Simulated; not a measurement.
# Lattice dynamics of GaN (P6_3mc), part 2 of 3

Aim: the phonons of GaN (P6_3mc) at a cell relaxed beforehand at this level. After the zone centre comes a 3×3×2 q mesh on a 12×12×8 k mesh.

DFT LDA, scalar-relativistic, plane waves, PAW; PAW set soft_1.

So far. Step 2 (Zone-centre response): Before it was imposed, the acoustic sum rule was missed by 2.2e-4 eV/Å² and the charge sum rule by 0.0030 e. Small misses are needed for a sound result but don't prove that mesh and cutoff are converged. The lowest optical mode is real, 140 cm⁻¹.

The database entry behind the starting cell differs from later determinations by our own check (about 0.3 % short, ideal inner coordinate), so it need not match the best structure at ambient conditions.

## Step 3: Response at finite wavevector

Stability and thermal properties need the whole zone. Linear response on a 3×3×2 q mesh gives force constants as far as a supercell of that size would, and the tensors from the zone-centre run are typed in so that the long-range dipole term is interpolated apart.

input.yaml

```yaml
crystal:
  lattice:
    - [3.1516453345, 0.0, 0.0]
    - [-1.5758226673, 2.7294049234, 0.0]
    - [0.0, 0.0, 5.1382747378]
  atoms:
    - { symbol: Ga, position: [0.3333333333, 0.6666666667, -0.0006998036] }
    - { symbol: Ga, position: [0.6666666667, 0.3333333333, 0.4993001964] }
    - { symbol: "N", position: [0.3333333333, 0.6666666667, 0.3756998036] }
    - { symbol: "N", position: [0.6666666667, 0.3333333333, 0.8756998036] }
kpoints:
  mp_grid: { grid: [12, 12, 8] }
hamiltonian:
  xc: lda
  pseudopotentials: { kind: paw, paw: { folder: soft_1 }, xc_functional: pbe }
scf:
  occupations: { method: fixed }
output:
  eigenvalues: true
phonons:
  method: dfpt
  qmesh: [3, 3, 2]
  temperatures: { t_max: 1000, t_step: 50 }
  qpath:
    path:
      - [[0.0, 0.0, 0.0], [0.5, 0.0, 0.0], [0.33333333, 0.33333333, 0.0], [0.0, 0.0, 0.0], [0.0, 0.0, 0.5], [0.5, 0.0, 0.5], [0.33333333, 0.33333333, 0.5], [0.0, 0.0, 0.5]]
      - [[0.5, 0.0, 0.5], [0.5, 0.0, 0.0]]
      - [[0.33333333, 0.33333333, 0.5], [0.33333333, 0.33333333, 0.0]]
    npoints: 10
  non_analytic_term:
    high_frequency_dielectric_tensor: [[5.6194, 0.0, 0.0], [0.0, 5.6194, 0.0], [0.0, 0.0, 5.7927]]
    born_effective_charges:
      - { species: Ga, tensor: [[2.5855, 0.0, 0.0], [0.0, 2.5855, 0.0], [0.0, 0.0, 2.722]] }
      - { species: Ga, tensor: [[2.5855, 0.0, 0.0], [0.0, 2.5855, 0.0], [0.0, 0.0, 2.722]] }
      - { species: "N", tensor: [[-2.5855, 0.0, 0.0], [0.0, -2.5855, 0.0], [0.0, 0.0, -2.722]] }
      - { species: "N", tensor: [[-2.5855, 0.0, 0.0], [0.0, -2.5855, 0.0], [0.0, 0.0, -2.722]] }
    source: "zone-centre run at this cell"
```

Launch:

```
dft run input.yaml --threads 8 --pin off --max-ram 16384MiB --backend cpu --events-out ev --progress --plain --runs-dir out
```

Numbers of over 12 decimals in the logs are rounded to 6 here.

The log of the run:

```text
Warning: phonons: the dynamical matrix that this run interpolates holds no multipole term above the dipole-dipole one, and a site of this crystal is no centre of inversion, so its interpolated transverse optical and acoustic branches and sound speeds can stay off near Gamma, and the density of states and the thermodynamics with them. What a run solves at a wave vector of phonons.qpoints, Gamma apart, where the deck admits one, is free of this, and under fd what a larger phonons.supercell samples
[...]
Crystal: 4 atoms, lattice volume = 44.200 Å³
Basis set: ecut = 420 eV, 845 PW (Γ), exchange–correlation on 48×48×72 points (8 copies of the dense FFT grid, shifted against one another)
Bands: 22, of which v1, the nominal top of the filled ones, is band 18 counted from 1 (17 counted from 0)
Symmetry: 12 space group operations
k-points: 95 of 1152 (time reversal used)
[...]
SCF iter   1: F=—  HF=-8165.505468 eV  |F-HF|=—  |Δ(HF+E_count)|=         —  Δρ=1.07e-1  dr2=4.48e0  ethr=3.10e-3  ⟨swp⟩=4.0  Hψ=7393  notcnv=0  defer=18
[...]
SCF iter  11: F=-8164.198085 eV  HF=-8164.198085 eV  |F-HF|=9.09e-13  |Δ(HF+E_count)|=  2.73e-12  Δρ=3.52e-8  dr2=3.99e-13  ethr=1.00e-12  ⟨swp⟩=6.0  Hψ=10314  notcnv=0
SCF 1 converged in 11 iterations: F = -8164.198085 eV  dr2 = 3.99e-13
[...]
NSCF: frozen V_eff on 95 k-points
[...]
DFPT response loops at q = (0, 0, 0) (fractional): preconditioner auto → Resta (q_TF=auto, 2.637 Å⁻¹)  ε∞=5.3 (no band partly filled); β = 1.00, the filter's whole step (`scf.mixing.beta` (0.50) is not read by the response loops at its default; to damp them type it under 1.00, their step now; it binds the ground state too); Broyden in place of MSR1
[...]
SCF converged after 11 iterations
Free energy (F): -8164.198085 eV
[...]
Internal energy: -8164.198085 eV  (E = F + TS)
E sigma→0 (E₀):  -8164.198085 eV
Fermi energy:    9.827895 eV
[...]
--- Band table (eV; the first three rows and the last of 95) ---
  k-point 0: bands = [... 14 lower, 8.7435, 9.7749, 9.8279, 9.8279, 11.9623, 14.2040, 19.0456, 19.7431]
  k-point 1: bands = [... 14 lower, 8.7827, 9.2858, 9.7845, 9.7845, 12.3714, 14.2371, 18.9326, 19.7601]
  k-point 2: bands = [... 14 lower, 8.8954, 8.8954, 9.6622, 9.6622, 13.1156, 14.3156, 18.6507, 19.3608]
  k-point 94: bands = [... 14 lower, 5.4096, 5.4096, 8.2631, 8.2631, 16.3165, 16.3165, 17.0847, 17.0847]
--- Phonons (Γ-DFPT): 4 representative perturbations + reference (Σ response iterations 12) ---
  ASR residual: 2.158e-5 → 0.000e0 eV/Å²; symmetrization residual: 2.486e-6 eV/Å²
  ASR residual per site (eV/Å²): 2.16e-5 2.16e-5 1.56e-5 1.56e-5
[...]
--- Phonons (arbitrary-q DFPT): 6 irreducible q on the 3×3×2 mesh ---
  q = [0.0000, 0.0000, 0.0000] (star 1, of the zone-centre solve; hermiticity 2.39e-7, symmetrization 4.98e-11): -0.00 0.00 0.00 139.86 139.86 335.92 538.36 560.36 560.36 569.48 569.48 698.06
  q = [0.0000, 0.0000, -0.5000] (star 1, 4 solved perturbations in 902 linear systems a pass and spin channel, the states on 320 of 1152 k-point pairs; hermiticity 5.53e-6, symmetrization 2.64e-6): 106.76 106.76 106.76 106.76 237.92 237.92 564.00 564.00 564.00 564.00 715.37 715.37
  q = [0.0000, 0.3333, 0.0000] (star 6, 12 solved perturbations on 624 of 1152 k-point pairs; hermiticity 1.12e-7, symmetrization 3.77e-7): 123.51 147.03 185.76 249.89 260.91 304.52 572.62 575.53 604.71 648.34 680.43 711.16
[...]
sum rule: each row above includes the acoustic sum rule's correction from the zone centre's row sums; it moved no ω² by more than (0.55 cm⁻¹)²
  mesh force constants: q→R imaginary residual 1.63e-16; ASR residual 2.158e-5 → 0.000e0 eV/Å²; symmetrization residual 1.421e-14 eV/Å²
  interpolated dispersion: 94 rows × 12 modes
  density of states and harmonic sums: on the 24×24×12 q-mesh, interpolated from the force constants of a 3×3×2 supercell (with the dipole–dipole term of supplied tensors)
  largest difference from the sums on the solved wave vectors: F 3.02e-2 eV, S 4.47e-5 and C_V 1.41e-5 eV/K
  zero-point energy: 0.314313 eV/cell   skipped modes (ω ≤ 0): 3   left out of the sums: 3.62e-5 of the cell's modes: C_V's classical limit lies that fraction below 3 k_B per atom; for a crystal, a wire or a layer, F and S can be off by more, and a phonons.interpolated_qmesh denser along its periods is the remedy for the sampling
```

It took 3.4 min on 8 threads of AMD EPYC 7B13 (Zen 3), shared host; peak memory 1.9 GiB.

This step gave:

- sum-rule residual before enforcement: 2.16e-5 eV/Å²
- lowest frequency on the path: 0 cm⁻¹
- highest frequency on the path or at a solved wavevector: 735.6 cm⁻¹
- lowest mode on the q mesh (acoustic modes at Γ apart): 106.8 cm⁻¹

Frequencies (cm⁻¹) solved at each irreducible wavevector; negative means imaginary. Frequencies by wavevector, by row:

```
q in reciprocal lattice units  star  mode 1  mode 2  mode 3  mode 4  mode 10  mode 11  mode 12
                        0 0 0     1       0       0       0   139.9    569.5    569.5    698.1
                     0 0 -0.5     1   106.8   106.8   106.8   106.8      564    715.4    715.4
                   0 0.3333 0     6   123.5     147   185.8   249.9    648.3    680.4    711.2
                0 0.3333 -0.5     6   163.7   163.7   173.5   173.5      610    698.5    698.5
              0.3333 0.3333 0     2   211.8   211.8   217.2     257    652.9    652.9    689.8
           0.3333 0.3333 -0.5     2   157.2   157.2   240.7   240.7    664.4    672.5    672.5
```

Interpolated from a 3×3×2 q mesh, with the LO-TO term (at Γ the limit along the path; where Γ stands inside the path, tables give the limit on arrival). The phonon branches at the labelled points (cm⁻¹):

```
    point  branch 1  branch 2  branch 3  branch 4  branch 9  branch 10  branch 11  branch 12
        Γ         0         0         0       140       570        570        698        736
  halfway       103       115       168       209       593        629        684        718
        M       138       184       205       234       617        646        692        703
  halfway       177       192       223       235       626        645        680        697
        K       212       212       217       257       649        653        653        690
  halfway       130       134       189       224       601        634        681        712
        Γ         0         0         0       140       570        570        698        736
  halfway        61        61       129       132       568        568        703        726
        A       107       107       107       107       564        564        715        715
  halfway       148       148       172       172       602        602        700        700
        L       173       173       177       177       613        613        700        700
  halfway       161       161       212       212       635        635        692        692
        H       157       157       241       241       664        664        672        672
  halfway       165       165       173       173       608        608        696        696
        A       107       107       107       107       564        564        715        715
jump to L       173       173       177       177       613        613        700        700
  halfway       151       173       198       206       613        634        694        704
        M       138       184       205       234       617        646        692        703
jump to H       157       157       241       241       664        664        672        672
  halfway       182       182       225       253       657        661        661        685
        K       212       212       217       257       649        653        653        690
```

Tetrahedra on a 24×24×12 mesh, mean over bins of 10 cm-1. Interpolated from a 3×3×2 q mesh. The phonon density of states by wavenumber; read off at these points:

```
wavenumber (cm⁻¹)  phonon density of states (1/cm⁻¹/cell)
                5                                  1.0e-5
               35                                  6.3e-4
               75                                 0.00328
              105                                 0.00779
              145                                  0.0300
              165                                  0.0465
              175                                  0.0409
              215                                  0.0288
              245                                  0.0142
              285                                  0.0134
              305                                  0.0424
              315                                  0.0368
              355                                       0
              385                                       0
              425                                       0
              455                                       0
              495                                       0
              525                                       0
              565                                  0.0260
              585                                  0.0740
              595                                  0.0651
              635                                  0.0289
              665                                 0.00294
              695                                  0.0655
              705                                  0.0480
              735                                  8.5e-4
```

The partial phonon density of states has structure finer than the step of the table below, so its rows give means over 25 cm⁻¹, whole bins alone (the curve runs from -10 to 767 cm⁻¹). Peaks (cm⁻¹: height): Ga 161.0: 0.0425, 307.6: 0.0376, 586.0: 0.00723; N 590.9: 0.0646, 693.5: 0.0590.

Phonopy on the run's constants, 21x21x11 mesh, Gaussian sigma 5.5 cm-1. Interpolated from a 3×3×2 q mesh. Partial phonon density of states against wavenumber; means over each step; values in 1/cm⁻¹/cell:

```
wavenumber (cm⁻¹)       Ga        N
               25   3.1e-4   6.2e-5
               50  0.00123   2.4e-4
               75  0.00286   5.2e-4
              100  0.00597   9.9e-4
              125   0.0132  0.00189
              150   0.0323  0.00378
              175   0.0376  0.00362
              200   0.0302  0.00236
              225   0.0237  0.00151
              250   0.0113   7.8e-4
              275  0.00907   6.8e-4
              300   0.0284   8.3e-4
              325   0.0247   3.4e-4
              350  0.00147   1.4e-5
              375        0        0
              400        0        0
              425        0        0
              450        0        0
              475        0        0
              500        0        0
              525   1.5e-5   8.4e-5
              550   9.3e-4  0.00555
              575  0.00534   0.0404
              600  0.00494   0.0511
              625  0.00197   0.0316
              650   6.6e-4   0.0175
              675   6.0e-4   0.0209
              700  0.00212   0.0475
              725  0.00100  0.00777
              750   2.0e-5   1.0e-4
```

Symmetry leaves 6 wavevectors to solve. The lowest mode among them, the acoustic zeros apart, lies at q = (0, 0, -0.5) and is real, 107 cm⁻¹.

## Step 4: Finite displacements in a supercell

Finite displacements in a 2×2×2 supercell give force constants from forces alone. They are exact at the wavevectors that the supercell holds, where they check the linear-response result.

input.yaml: that of step 3 with these lines changed.

```diff
@@ -20,4 +20,4 @@
 phonons:
-  method: dfpt
-  qmesh: [3, 3, 2]
+  method: fd
+  supercell: [2, 2, 2]
   temperatures: { t_max: 1000, t_step: 50 }
```

The log of the run:

```text
[...]
Crystal: 32 atoms, lattice volume = 353.600 Å³
Basis set: ecut = 420 eV, 6911 PW (Γ)
Bands: 176, of which v1, the nominal top of the filled ones, is band 144 counted from 1 (143 counted from 0)
Symmetry: 96 space group operations
k-points: 21 of 144 (time reversal used)
[...]
SCF iter   1: F=—  HF=-65313.584666 eV  |F-HF|=—  |Δ(HF+E_count)|=         —  Δρ=3.50e-8  dr2=3.78e-12  ethr=1.00e-12  ⟨swp⟩=3.0  Hψ=9194  notcnv=0
[...]
SCF iter   2: F=-65313.584666 eV  HF=-65313.584666 eV  |F-HF|=7.28e-12  |Δ(HF+E_count)|=  1.46e-11  Δρ=1.14e-8  dr2=3.38e-13  ethr=1.00e-12  ⟨swp⟩=3.0  Hψ=7798  notcnv=0
SCF 1 converged in 2 iterations: F = -65313.584666 eV  dr2 = 3.38e-13
[...]
Symmetry: 2 space group operations
k-points: 47 of 144 (time reversal used)
iter 1 solved again at ethr=3.03e-9 eV; its pass at ethr=3.10e-3 eV (dr2=8.72e-6 eV) is discarded
[...]
SCF iter   9: F=-65313.584607 eV  HF=-65313.584607 eV  |F-HF|=1.46e-11  |Δ(HF+E_count)|=  1.46e-11  Δρ=1.18e-8  dr2=4.49e-13  ethr=1.00e-12  ⟨swp⟩=4.1  Hψ=28872  notcnv=0
SCF 2 converged in 9 iterations: F = -65313.584607 eV  dr2 = 4.49e-13
[...]
SCF iter   4: F=-65313.584607 eV  HF=-65313.584607 eV  |F-HF|=7.28e-12  |Δ(HF+E_count)|=  1.46e-11  Δρ=1.53e-8  dr2=1.07e-12  ethr=1.00e-12  ⟨swp⟩=5.0  Hψ=31742  notcnv=0
SCF 3 converged in 4 iterations: F = -65313.584607 eV  dr2 = 1.07e-12
[...]
SCF iter   9: F=-65313.584606 eV  HF=-65313.584606 eV  |F-HF|=5.82e-11  |Δ(HF+E_count)|=  2.91e-11  Δρ=2.43e-8  dr2=2.21e-12  ethr=1.00e-12  ⟨swp⟩=4.0  Hψ=33741  notcnv=0
SCF 4 converged in 9 iterations: F = -65313.584606 eV  dr2 = 2.21e-12
[...]
SCF iter   5: F=-65313.584606 eV  HF=-65313.584606 eV  |F-HF|=7.28e-12  |Δ(HF+E_count)|=  1.46e-11  Δρ=8.71e-9  dr2=1.16e-13  ethr=1.00e-12  ⟨swp⟩=4.8  Hψ=32054  notcnv=0
SCF 5 converged in 5 iterations: F = -65313.584606 eV  dr2 = 1.16e-13
[...]
SCF converged after 2 iterations
Free energy (F): -65313.584666 eV
[...]
Internal energy: -65313.584666 eV  (E = F + TS)
E sigma→0 (E₀):  -65313.584666 eV
Fermi energy:    9.827895 eV
[...]
--- Band table (eV; the first three rows and the last of 21) ---
  k-point 0: bands = [... 140 lower, 9.2718, 9.7749, 9.8279, 9.8279, 11.9623, 14.2040, 14.2162, 14.2162, ... 28 higher]
  k-point 1: bands = [... 140 lower, 9.4817, 9.4817, 9.7845, 9.7845, 12.3714, 13.7939, 13.9337, 13.9337, ... 28 higher]
  k-point 2: bands = [... 140 lower, 9.6622, 9.6622, 9.6622, 9.6622, 13.1156, 13.1156, 14.1362, 14.1362, ... 28 higher]
  k-point 20: bands = [... 140 lower, 8.8494, 8.8494, 8.8494, 8.8494, 14.8838, 14.8838, 14.8838, 14.8838, ... 28 higher]
--- Phonons: 4 displaced members + reference (amplitude 0.0025 Å, Σ member SCF iterations 27) ---
  symmetry images taken by strict's conditions (phonons.symmetry_images: auto; settled by no image being taken that strict refuses); asymmetry of the core-correction force 1.3e-7 eV/Å at the most on a site, 1.9e-6 eV/Å summed over every site of the supercell
  ASR residual: 2.406e-4 → 0.000e0 eV/Å²; symmetrization residual: 9.665e-5 eV/Å²
  largest component of a force at the reference: 8.3e-6 eV/Å
  ASR residual per site (eV/Å²): 2.41e-4 2.41e-4 2.26e-4 2.26e-4
[...]
```

Wall time 1.9 min (8 threads); peak memory 3.9 GiB.

This step gave:

```
atoms in the supercell               : 32
sum-rule residual before enforcement : 2.41e-4 eV/Å²
lowest optical zone-centre mode      : 139.8 cm⁻¹
```

(Part 2 of 3 ends here.)

[Logs are printed without paths, hosts, clocks, repeated set-up lines and the standing remarks that a program may print on its own settings, such as how far it seeks lower states.]

[Hosts, paths, dates, database ids (printed as entryN), source tags and the programs' standing remarks are cut or masked in the printed files.]
